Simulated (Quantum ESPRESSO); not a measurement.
# 2H-WSe2 on blue phosphorene, AA stacking: a series in the field along the normal, part 3 of 4

Wanted: a table for 2H-WSe2 on blue phosphorene, AA stacking against the field along the normal, and what can be fitted to it.

Quantum ESPRESSO 7.5; plane-wave DFT, PBE, GBRV ultrasoft pseudopotentials.

So far. Step 2 (Relaxing cell and ions of the reference):  The last row is no step: it is a fresh SCF in the final cell with a new plane-wave basis, +1 meV from the row before.

### Step 5. Band structure, 0 V/Å

Bands along a path place the edges.

Contents of m0.bands.in:

```
&control
  prefix = 'm0.bands'
  outdir = './out'
  pseudo_dir = './pseudo'
  calculation = 'bands'
  tefield = .true.
  dipfield = .true.
/
&system
  ibrav = 0
  nat = 5
  ntyp = 3
  ecutwfc = 40
  ecutrho = 200
  occupations = 'smearing'
  smearing = 'fd'
  degauss = 0.002
  edir = 3
  emaxpos = 0.97
  eopreg = 0.04
  eamp = 0.0
  nbnd = 24
/
&electrons
  conv_thr = 1e-07
  mixing_beta = 0.4
  electron_maxstep = 120
  mixing_mode = 'local-TF'
/
ATOMIC_SPECIES
  P   30.9738  p_pbe_v1.5.uspp.F.UPF
  Se  78.9710  se_pbe_v1.uspp.F.UPF
  W   183.8400  w_pbe_v1.2.uspp.F.UPF
CELL_PARAMETERS angstrom
  3.27190876900000 0.00000000000000 0.00000000000000
  -1.63595438400000 2.83355611300000 0.00000000000000
  0.00000000000000 0.00000000000000 25.18034793400000
ATOMIC_POSITIONS crystal
  P   0.666666666700 0.333333333300 0.328846610400
  P   0.333333333300 0.666666666700 0.378129356200
  Se  0.333333333300 0.666666666700 0.526804004100
  W   0.000000000000 0.000000000000 0.593965523800
  Se  0.333333333300 0.666666666700 0.661120905000
K_POINTS crystal_b
4
  0.0000000000 0.0000000000 0.0000000000 10
  0.5000000000 0.0000000000 0.0000000000 10
  0.3333333333 0.3333333333 0.0000000000 10
  0.0000000000 0.0000000000 0.0000000000 1
```

On the command line:

```sh
cp -r out/m0.scf.save out/m0.bands.save
cp out/m0.scf.xml out/m0.bands.xml
OMP_NUM_THREADS=1 mpirun -n 4 pw.x -nk 4 -in m0.bands.in > m0.bands.out
```

The log of the run:

```text
[banner, memory and clock lines left out]
Program PWSCF v.7.5 starts

          URL

     Presently no symmetry can be used with electric field

     Atomic positions and unit cell read from directory:
     ./out/m0.bands.save/

     G-vector sticks info

     bravais-lattice index     =            0
     lattice parameter (alat)  =       6.1830  a.u.
     unit-cell volume          =    1575.4018 (a.u.)^3
     number of atoms/cell      =            5
     number of atomic types    =            3
     number of electrons       =        36.00
     number of Kohn-Sham states=           24
     kinetic-energy cutoff     =      40.0000  Ry
     charge density cutoff     =     200.0000  Ry
     Exchange-correlation= SLA  PW   PBE  PBE
                           (   1   4   3   4   0   0   0)

     celldm(1)=   6.183011  celldm(2)=   0.000000  celldm(3)=   0.000000
     celldm(4)=   0.000000  celldm(5)=   0.000000  celldm(6)=   0.000000

     crystal axes: (cart. coord. in units of alat)
               a(1) = (   1.000000   0.000000   0.000000 )
               a(2) = (  -0.500000   0.866025   0.000000 )
               a(3) = (   0.000000   0.000000   7.695920 )

     reciprocal axes: (cart. coord. in units 2 pi/alat)
               b(1) = (  1.000000  0.577350 -0.000000 )
               b(2) = (  0.000000  1.154701  0.000000 )
               b(3) = (  0.000000 -0.000000  0.129939 )

     PseudoPot. # 1 for P  read from file:
     ./pseudo/p_pbe_v1.5.uspp.F.UPF
     Pseudo is Ultrasoft + core correction, Zval =  5.0
     Generated by new atomic code, or converted to UPF format
     Using radial grid of  903 points,  6 beta functions with:
                l(1) =   0
                l(2) =   0
                l(3) =   1
                l(4) =   1
                l(5) =   2
                l(6) =   2
     Q(r) pseudized with  8 coefficients,  rinner =    1.300   1.300   1.300
                                                       1.300   1.300

     PseudoPot. # 2 for Se read from file:
     ./pseudo/se_pbe_v1.uspp.F.UPF
     Pseudo is Ultrasoft + core correction, Zval =  6.0
     Generated by new atomic code, or converted to UPF format
     Using radial grid of  877 points,  6 beta functions with:
                l(1) =   0
                l(2) =   0
                l(3) =   1
                l(4) =   1
                l(5) =   2
                l(6) =   2
     Q(r) pseudized with  8 coefficients,  rinner =    1.300   1.300   1.300
                                                       1.300   1.300

     PseudoPot. # 3 for W  read from file:
     ./pseudo/w_pbe_v1.2.uspp.F.UPF
     Pseudo is Ultrasoft + core correction, Zval = 14.0
     Generated by new atomic code, or converted to UPF format
     Using radial grid of  923 points,  8 beta functions with:
                l(1) =   0
                l(2) =   0
                l(3) =   0
                l(4) =   1
                l(5) =   1
                l(6) =   2
                l(7) =   2
                l(8) =   3
     Q(r) pseudized with  6 coefficients,  rinner =    1.350   1.350   1.350
                                                       1.350   1.350   1.350
                                                       1.350

     atomic species   valence    mass     pseudopotential
     P                 5.00    30.97380     P ( 1.00)
     Se                6.00    78.97100     Se( 1.00)
     W                14.00   183.84000     W ( 1.00)

     No symmetry found

   Cartesian axes

     site n.     atom                  positions (alat units)
         1        P      tau(   1) = (   0.5000000   0.2886751   2.5307772  )
         2        P      tau(   2) = (   0.0000000   0.5773503   2.9100533  )
         3        Se     tau(   3) = (   0.0000000   0.5773503   4.0542414  )
         4        W      tau(   4) = (   0.0000000   0.0000000   4.5711111  )
         5        Se     tau(   5) = (   0.0000000   0.5773503   5.0879336  )

     number of k points=    31  Fermi-Dirac smearing, width (Ry)=  0.0020
                       cart. coord. in units 2pi/alat
        k(    1) = (   0.0000000   0.0000000   0.0000000), wk =   0.0645161
        k(    2) = (   0.0500000   0.0288675   0.0000000), wk =   0.0645161
        k(    3) = (   0.1000000   0.0577350   0.0000000), wk =   0.0645161
        k(    4) = (   0.1500000   0.0866025   0.0000000), wk =   0.0645161
        k(    5) = (   0.2000000   0.1154701   0.0000000), wk =   0.0645161
        k(    6) = (   0.2500000   0.1443376   0.0000000), wk =   0.0645161
        k(    7) = (   0.3000000   0.1732051   0.0000000), wk =   0.0645161
        k(    8) = (   0.3500000   0.2020726   0.0000000), wk =   0.0645161
        k(    9) = (   0.4000000   0.2309401   0.0000000), wk =   0.0645161
        k(   10) = (   0.4500000   0.2598076   0.0000000), wk =   0.0645161
        k(   11) = (   0.5000000   0.2886751   0.0000000), wk =   0.0645161
        k(   12) = (   0.4833333   0.3175426   0.0000000), wk =   0.0645161
        k(   13) = (   0.4666667   0.3464102   0.0000000), wk =   0.0645161
        k(   14) = (   0.4500000   0.3752777   0.0000000), wk =   0.0645161
        k(   15) = (   0.4333333   0.4041452   0.0000000), wk =   0.0645161
        k(   16) = (   0.4166667   0.4330127   0.0000000), wk =   0.0645161
        k(   17) = (   0.4000000   0.4618802   0.0000000), wk =   0.0645161
        k(   18) = (   0.3833333   0.4907477   0.0000000), wk =   0.0645161
        k(   19) = (   0.3666667   0.5196152   0.0000000), wk =   0.0645161
        k(   20) = (   0.3500000   0.5484828   0.0000000), wk =   0.0645161
        k(   21) = (   0.3333333   0.5773503   0.0000000), wk =   0.0645161
        k(   22) = (   0.3000000   0.5196152   0.0000000), wk =   0.0645161
        k(   23) = (   0.2666667   0.4618802   0.0000000), wk =   0.0645161
        k(   24) = (   0.2333333   0.4041452   0.0000000), wk =   0.0645161
        k(   25) = (   0.2000000   0.3464102   0.0000000), wk =   0.0645161
        k(   26) = (   0.1666667   0.2886751   0.0000000), wk =   0.0645161
        k(   27) = (   0.1333333   0.2309401   0.0000000), wk =   0.0645161
        k(   28) = (   0.1000000   0.1732051   0.0000000), wk =   0.0645161
        k(   29) = (   0.0666667   0.1154701   0.0000000), wk =   0.0645161
        k(   30) = (   0.0333333   0.0577350   0.0000000), wk =   0.0645161
        k(   31) = (   0.0000000   0.0000000   0.0000000), wk =   0.0645161

     Dense  grid:    75023 G-vectors     FFT dimensions: (  27,  27, 216)

     Smooth grid:    53975 G-vectors     FFT dimensions: (  25,  25, 192)

     The potential is recalculated from file :
     ./out/m0.bands.save/charge-density

[...]
-72.9351 -37.1800 -37.0875 -37.0489 -13.8249 -13.4126 -12.3466  -6.2592
    -4.7564  -2.3077  -2.0825  -1.8418  -0.8365  -0.8106  -0.5340  -0.4640
     0.0398   0.6171   3.0364   3.3215   3.7064   3.8902   4.6198   4.7390

          k = 0.2000 0.1155 0.0000 (  6719 PWs)   bands (ev):

   -72.9335 -37.1736 -37.1220 -37.0570 -13.5454 -13.1669 -12.2197  -6.1584
    -4.4720  -3.2350  -2.6224  -2.1808  -1.1580  -0.8202  -0.6159  -0.5775
    -0.0019   0.4366   2.6003   3.0891   3.7000   3.7545   4.8714   5.0878

          k = 0.2500 0.1443 0.0000 (  6705 PWs)   bands (ev):

   -72.9318 -37.1662 -37.1597 -37.0658 -13.1908 -12.8740 -12.0698  -6.2086
    -4.2245  -3.9091  -3.1442  -2.5884  -1.4840  -1.1004  -0.7538  -0.3763
    -0.0588   0.2220   2.2178   3.0332   3.5498   3.9380   5.0452   5.0891

          k = 0.3000 0.1732 0.0000 (  6729 PWs)   bands (ev):

   -72.9301 -37.1973 -37.1591 -37.0748 -12.7666 -12.5538 -11.9086  -6.6145
    -4.2765  -4.0854  -3.4100  -3.0292  -1.7682  -1.3518  -0.9271  -0.1930
    -0.1472   0.0312   1.9686   3.1193   3.4699   4.1555   4.4979   5.2509

          k = 0.3500 0.2021 0.0000 (  6751 PWs)   bands (ev):

   -72.9286 -37.2311 -37.1526 -37.0830 -12.2876 -12.2299 -11.7514  -7.3115
    -4.5370  -4.0527  -3.4486  -3.2981  -1.9981  -1.5594  -1.0643  -0.3807
    -0.1441   0.0421   1.8937   3.2861   3.4709   3.9631   4.4878   5.3345

          k = 0.4000 0.2309 0.0000 (  6736 PWs)   bands (ev):

   -72.9274 -37.2574 -37.1474 -37.0892 -11.9578 -11.7620 -11.6156  -8.0689
    -4.9325  -3.8360  -3.6974  -3.1699  -2.1664  -1.7135  -1.1765  -0.7290
    -0.1160   0.1744   1.9258   3.4463   3.5334   3.7604   4.6606   5.3360

          k = 0.4500 0.2598 0.0000 (  6730 PWs)   bands (ev):

   -72.9266 -37.2745 -37.1440 -37.0932 -11.7601 -11.5284 -11.2767  -8.7161
    -5.2148  -4.0362  -3.4038  -3.0949  -2.2688  -1.8081  -1.3354  -1.0127
     0.0070   0.2485   1.9671   3.4659   3.6083   3.8604   4.7561   5.3141

          k = 0.5000 0.2887 0.0000 (  6772 PWs)   bands (ev):

   -72.9263 -37.2805 -37.1432 -37.0948 -11.6885 -11.4953 -11.0443  -9.0070
    -5.3165  -4.1145  -3.2740  -3.0494  -2.3032  -1.8400  -1.4664  -1.0815
     0.0703   0.2718   1.9807   3.4599   3.6412   3.9658   4.7812   5.3040

          k = 0.4833 0.3175 0.0000 (  6752 PWs)   bands (ev):

   -72.9263 -37.2796 -37.1428 -37.0964 -11.6823 -11.4914 -11.0305  -9.0048
    -5.3001  -4.1155  -3.2832  -3.0567  -2.3767  -1.8656  -1.4597  -1.0765
    -0.1040   0.3787   2.1151   3.4468   3.6327   3.9802   4.8136   5.2526

          k = 0.4667 0.3464 0.0000 (  6744 PWs)   bands (ev):

   -72.9262 -37.2771 -37.1423 -37.1015 -11.6641 -11.4799 -10.9890  -8.9992
    -5.2512  -4.1194  -3.3433  -3.0793  -2.5280  -1.9325  -1.4441  -1.0656
    -0.4128   0.4979   2.4814   3.4010   3.6073   4.0183   4.9037   5.1068

          k = 0.4500 0.3753 0.0000 (  6740 PWs)   bands (ev):

   -72.9261 -37.2729 -37.1417 -37.1096 -11.6351 -11.4616 -10.9198  -8.9933
    -5.1710  -4.1282  -3.5488  -3.0896  -2.6190  -2.0208  -1.4284  -1.0578
    -0.7793   0.5872   3.0022   3.3072   3.5640   4.0706   4.8562   5.0519

          k = 0.4333 0.4041 0.0000 (  6748 PWs)   bands (ev):

   -72.9259 -37.2674 -37.1410 -37.1202 -11.5971 -11.4378 -10.8231  -8.9926
    -5.0614  -4.1446  -3.8936  -3.0699  -2.6137  -2.1111  -1.4275  -1.1817
    -1.0466   0.6606   3.1498   3.4715   3.6326   4.1324   4.6009   5.0280

          k = 0.4167 0.4330 0.0000 (  6740 PWs)   bands (ev):

   -72.9257 -37.2604 -37.1402 -37.1328 -11.5528 -11.4103 -10.6991  -9.0056
    -4.9255  -4.2834  -4.1702  -3.0374  -2.5517  -2.1876  -1.6333  -1.3840
    -1.0608   0.7326   2.9392   3.3865   4.1866   4.2352   4.3865   5.0070

          k = 0.4000 0.4619 0.0000 (  6710 PWs)   bands (ev):

   -72.9255 -37.2522 -37.1466 -37.1392 -11.5055 -11.3814 -10.5478  -9.0436
    -4.7694  -4.6531  -4.2061  -3.0088  -2.4616  -2.2389  -2.0144  -1.4130
    -1.0833   0.8128   2.7004   3.2625   4.1350   4.2931   4.8289   5.0449

          k = 0.3833 0.4907 0.0000 (  6714 PWs)   bands (ev):

   -72.9253 -37.2430 -37.1615 -37.1383 -11.4596 -11.3538 -10.3696  -9.1201
    -4.9736  -4.5929  -4.2482  -3.0092  -2.4341  -2.2963  -2.2306  -1.4578
    -1.1183   0.9033   2.4703   3.1220   3.9822   4.3859   5.1271   5.2546

          k = 0.3667 0.5196 0.0000 (  6718 PWs)   bands (ev):

   -72.9251 -37.2331 -37.1762 -37.1377 -11.4199 -11.3303 -10.1648  -9.2479
    -5.2103  -4.4191  -4.2898  -3.0889  -2.6137  -2.2925  -2.1354  -1.5316
    -1.1646   0.9972   2.2827   2.9848   3.8755   4.4816   5.2398   5.5031

          k = 0.3500 0.5485 0.0000 (  6718 PWs)   bands (ev):

   -72.9250 -37.2237 -37.1888 -37.1372 -11.3919 -11.3141  -9.9340  -9.4343
    -5.3532  -4.3221  -4.2736  -3.2383  -2.6852  -2.2797  -1.9813  -1.6407
    -1.2113   1.0745   2.1620   2.8793   3.8161   4.5605   5.3696   5.5828

          k = 0.3333 0.5774 0.0000 (  6744 PWs)   bands (ev):

   -72.9249 -37.2189 -37.1951 -37.1371 -11.3814 -11.3081  -9.6793  -9.6759
    -5.3996  -4.3347  -4.2136  -3.3140  -2.6962  -2.2727  -1.8426  -1.7607
    -1.2335   1.1062   2.1211   2.8383   3.7981   4.5943   5.4944   5.5212

          k = 0.3000 0.5196 0.0000 (  6732 PWs)   bands (ev):

   -72.9251 -37.2299 -37.1784 -37.1379 -11.4331 -11.3361 -10.2906  -9.0918
    -5.2379  -4.3587  -4.2694  -3.0888  -2.6761  -2.3332  -2.2128  -1.4467
    -1.1071   0.9765   2.2721   2.9869   3.8458   4.4278   5.0881   5.7620

          k = 0.2667 0.4619 0.0000 (  6716 PWs)   bands (ev):

   -72.9258 -37.2367 -37.1533 -37.1406 -11.6027 -11.4242 -10.9809  -8.4185
    -4.8223  -4.4635  -4.0509  -3.0249  -2.7616  -2.3629  -2.3537  -1.1317
    -0.7614   0.7180   2.6643   3.1739   3.8916   4.1193   4.5715   5.7851

          k = 0.2333 0.4041 0.0000 (  6722 PWs)   bands (ev):

   -72.9270 -37.2305 -37.1455 -37.1282 -11.8850 -11.6707 -11.5623  -7.6809
    -4.3622  -4.2346  -3.6751  -3.4472  -3.0080  -2.4046  -1.8427  -0.8317
    -0.3681   0.5152   3.0030   3.2167   3.7923   3.9539   4.2070   5.6259

          k = 0.2000 0.3464 0.0000 (  6724 PWs)   bands (ev):

   -72.9286 -37.2103 -37.1523 -37.1051 -12.3098 -12.2349 -11.7448  -6.9381
    -4.0853  -3.8396  -3.5365  -3.3019  -3.1573  -2.3451  -1.3150  -0.5700
    -0.0595   0.4074   2.7598   3.5513   3.7586   3.8281   4.0269   5.5033

          k = 0.1667 0.2887 0.0000 (  6734 PWs)   bands (ev):

   -72.9305 -37.1788 -37.1606 -37.0847 -12.8654 -12.6216 -11.9396  -6.3476
    -4.0337  -3.8081  -3.4109  -2.7709  -2.6226  -2.1065  -0.8745  -0.3942
     0.0893   0.3525   2.7146   3.4316   3.6192   3.8314   4.2466   5.3608

          k = 0.1333 0.2309 0.0000 (  6700 PWs)   bands (ev):

   -72.9325 -37.1691 -37.1403 -37.0674 -13.3340 -12.9887 -12.1275  -6.1307
    -4.2604  -3.4898  -2.9148  -2.2371  -1.9887  -1.5809  -0.6779  -0.3391
     0.1223   0.4052   2.8808   3.4530   3.5624   3.6962   4.3317   5.1204

          k = 0.1000 0.1732 0.0000 (  6695 PWs)   bands (ev):

   -72.9344 -37.1771 -37.1010 -37.0541 -13.7047 -13.3052 -12.2909  -6.2026
    -4.6232  -2.6302  -2.3108  -1.9288  -1.2575  -0.9550  -0.7797  -0.3664
     0.1416   0.5645   3.1574   3.5294   3.6649   3.7398   4.1956   4.8000

          k = 0.0667 0.1155 0.0000 (  6729 PWs)   bands (ev):

   -72.9360 -37.1840 -37.0675 -37.0447 -13.9723 -13.5473 -12.4165  -6.3412
    -4.9224  -1.7409  -1.6828  -1.5584  -0.9671  -0.6583  -0.4531  -0.3722
     0.1126   0.6947   3.5457   3.6878   3.7711   3.9890   4.0461   4.4718

          k = 0.0333 0.0577 0.0000 (  6749 PWs)   bands (ev):

   -72.9370 -37.1883 -37.0451 -37.0390 -14.1340 -13.6988 -12.4953  -6.4463
    -5.1151  -1.4709  -1.3174  -1.1076  -0.6029  -0.3527  -0.2702  -0.1173
     0.0382   0.7462   3.8248   3.9082   3.9969   4.0304   4.2013   4.2250

          k = 0.0000 0.0000 0.0000 (  6779 PWs)   bands (ev):

   -72.9374 -37.1899 -37.0373 -37.0373 -14.1880 -13.7504 -12.5221  -6.4840
    -5.1813  -1.4059  -1.1579  -1.1579  -0.2953  -0.1374  -0.1374  -0.0208
    -0.0208   0.7556   3.8192   3.8948   3.8948   4.1332   4.1332   4.2739

     XML data file, pseudopotentials, collected wavefunctions

                                        0.00s GPU  (     644 calls)
[key lines of the parts left out:]
Dipole field          0.0000 Ry au,
```

It took 42 s on 4 MPI ranks of Arm Neoverse V1, shared host; peak memory 0.38 GiB.

Read from the output:

- conduction bottom, on the run's zero: 1.894 eV
- gap by band count: 0.7875 eV

Band numbers count within the set of bands kept for display. The electronic bands at the labelled points (eV, zero at the highest filled level of the SCF mesh; v1 is the highest filled band, c1 the lowest empty one):

| point | v4 | v3 | v2 | v1 | c1 | c2 | c3 | c4 |
| --- | --- | --- | --- | --- | --- | --- | --- | --- |
| Γ | -1.24 | -1.13 | -1.13 | -0.35 | 2.71 | 2.79 | 2.79 | 3.03 |
| halfway | -1.86 | -1.48 | -1.16 | -0.88 | 1.11 | 1.93 | 2.44 | 2.83 |
| M | -2.57 | -2.19 | -1.04 | -0.83 | 0.87 | 2.35 | 2.54 | 2.86 |
| halfway | -2.74 | -2.49 | -2.17 | -0.37 | 1.83 | 2.28 | 3.08 | 3.13 |
| K | -2.95 | -2.87 | -2.34 | 0.00 | 1.02 | 1.73 | 2.69 | 3.49 |
| halfway | -1.98 | -1.50 | -1.02 | -0.75 | 1.61 | 2.33 | 2.51 | 2.73 |
| Γ | -1.24 | -1.13 | -1.13 | -0.35 | 2.71 | 2.79 | 2.79 | 3.03 |

Along this path the valence top lies at K and the conduction bottom between Γ and M.

### Step 6. SCF with pw.x, 0.05 V/Å

Contents of m1.scf.in:

```
&control
  prefix = 'm1.scf'
  outdir = './out'
  pseudo_dir = './pseudo'
  calculation = 'scf'
  tprnfor = .true.
  tefield = .true.
  dipfield = .true.
/
&system
  ibrav = 0
  nat = 5
  ntyp = 3
  ecutwfc = 40
  ecutrho = 200
  occupations = 'smearing'
  smearing = 'fd'
  degauss = 0.002
  edir = 3
  emaxpos = 0.97
  eopreg = 0.04
  eamp = 0.00097235
  nbnd = 24
/
&electrons
  conv_thr = 1e-09
  mixing_beta = 0.4
  electron_maxstep = 120
  mixing_mode = 'plain'
  startingpot = 'file'
/
ATOMIC_SPECIES
  P   30.9738  p_pbe_v1.5.uspp.F.UPF
  Se  78.9710  se_pbe_v1.uspp.F.UPF
  W   183.8400  w_pbe_v1.2.uspp.F.UPF
CELL_PARAMETERS angstrom
  3.27190876900000 0.00000000000000 0.00000000000000
  -1.63595438400000 2.83355611300000 0.00000000000000
  0.00000000000000 0.00000000000000 25.18034793400000
ATOMIC_POSITIONS crystal
  P   0.666666666700 0.333333333300 0.328846610400
  P   0.333333333300 0.666666666700 0.378129356200
  Se  0.333333333300 0.666666666700 0.526804004100
  W   0.000000000000 0.000000000000 0.593965523800
  Se  0.333333333300 0.666666666700 0.661120905000
K_POINTS automatic
  12 12 1 0 0 0
```

On the command line:

```sh
cp -r out/m0.scf.save out/m1.scf.save
OMP_NUM_THREADS=1 mpirun -n 4 pw.x -nk 4 -in m1.scf.in > m1.scf.out
```

The log of the run:

```text
[banner, memory and clock lines left out]
Program PWSCF v.7.5 starts
[...]
number of electrons       =        36.00
     number of Kohn-Sham states=           24
     kinetic-energy cutoff     =      40.0000  Ry
     charge density cutoff     =     200.0000  Ry
[...]
number of k points=    74  Fermi-Dirac smearing, width (Ry)=  0.0020
[...]
Dense  grid:    75023 G-vectors     FFT dimensions: (  27,  27, 216)
[...]
The initial density is read from file :
[...]
negative rho (up, down):  6.704E-02 0.000E+00
[...]
Starting wfcs are   29 randomized atomic wfcs
[...]
negative rho (up, down):  6.710E-02 0.000E+00
[...]
estimated scf accuracy    <       0.00347064 Ry
[...]
negative rho (up, down):  6.710E-02 0.000E+00
[...]
estimated scf accuracy    <       0.03853330 Ry
[...]
negative rho (up, down):  6.710E-02 0.000E+00
[...]
estimated scf accuracy    <       0.00036267 Ry
[...]
negative rho (up, down):  6.709E-02 0.000E+00
[...]
estimated scf accuracy    <       0.00000134 Ry
[...]
negative rho (up, down):  6.707E-02 0.000E+00
[...]
estimated scf accuracy    <       0.00000048 Ry
[...]
negative rho (up, down):  6.706E-02 0.000E+00
[...]
estimated scf accuracy    <       0.00000029 Ry
[...]
negative rho (up, down):  6.705E-02 0.000E+00
[...]
estimated scf accuracy    <       0.00000001 Ry
[...]
negative rho (up, down):  6.704E-02 0.000E+00
[...]
estimated scf accuracy    <          3.0E-09 Ry
[...]
negative rho (up, down):  6.704E-02 0.000E+00
[...]
Computed dipole along edir(3) :
        Dipole                0.0465 Ry au,          0.1183 Debye
        Dipole field          0.0004 Ry au,
        E field amplitude [Ha a.u.]:  9.7235E-04
        Potential amp.        0.0549 Ry
        Total length         45.6806 bohr
[...]
the Fermi energy is     1.4853 ev
!    total energy              =    -277.49312738 Ry
     estimated scf accuracy    <          1.5E-10 Ry
     smearing contrib. (-TS)   =      -0.00000000 Ry
     internal energy E=F+TS    =    -277.49312738 Ry
[...]
one-electron contribution =   -1532.27853606 Ry
     hartree contribution      =     770.25097195 Ry
     xc contribution           =    -112.52519081 Ry
     ewald contribution        =     597.05970076 Ry
     electric field correction =      -0.00007321 Ry
     convergence has been achieved in   9 iterations
     negative rho (up, down):  6.704E-02 0.000E+00
[...]
Total force =     0.006187     Total SCF correction =     0.000042
[...]
```

Run time: 86 s. Hardware: 4 MPI ranks; peak memory 1 GiB.

Read from the output:

* free energy: -3775.4863 eV
* Fermi energy: 1.485 eV
* dipole along the normal: 0.02463 e·Å
* valence top, on the run's zero: 1.137 eV
* conduction bottom, on the run's zero: 1.870 eV
* gap by band count: 0.7330 eV

(Continued in part 4 of 4.)

[Logs are printed without paths, hosts, clocks, repeated set-up lines and the standing remarks that a program may print on its own settings, such as how far it seeks lower states.]

[Hosts, paths, dates, database ids (printed as entryN), source tags and the programs' standing remarks are cut or masked in the printed files.]

[Maps of the electrostatic potential energy from the unnamed code leave out the sawtooth potential of an applied field or a dipole correction, so their vacuum need not be flat; planar profiles and work functions include it.]
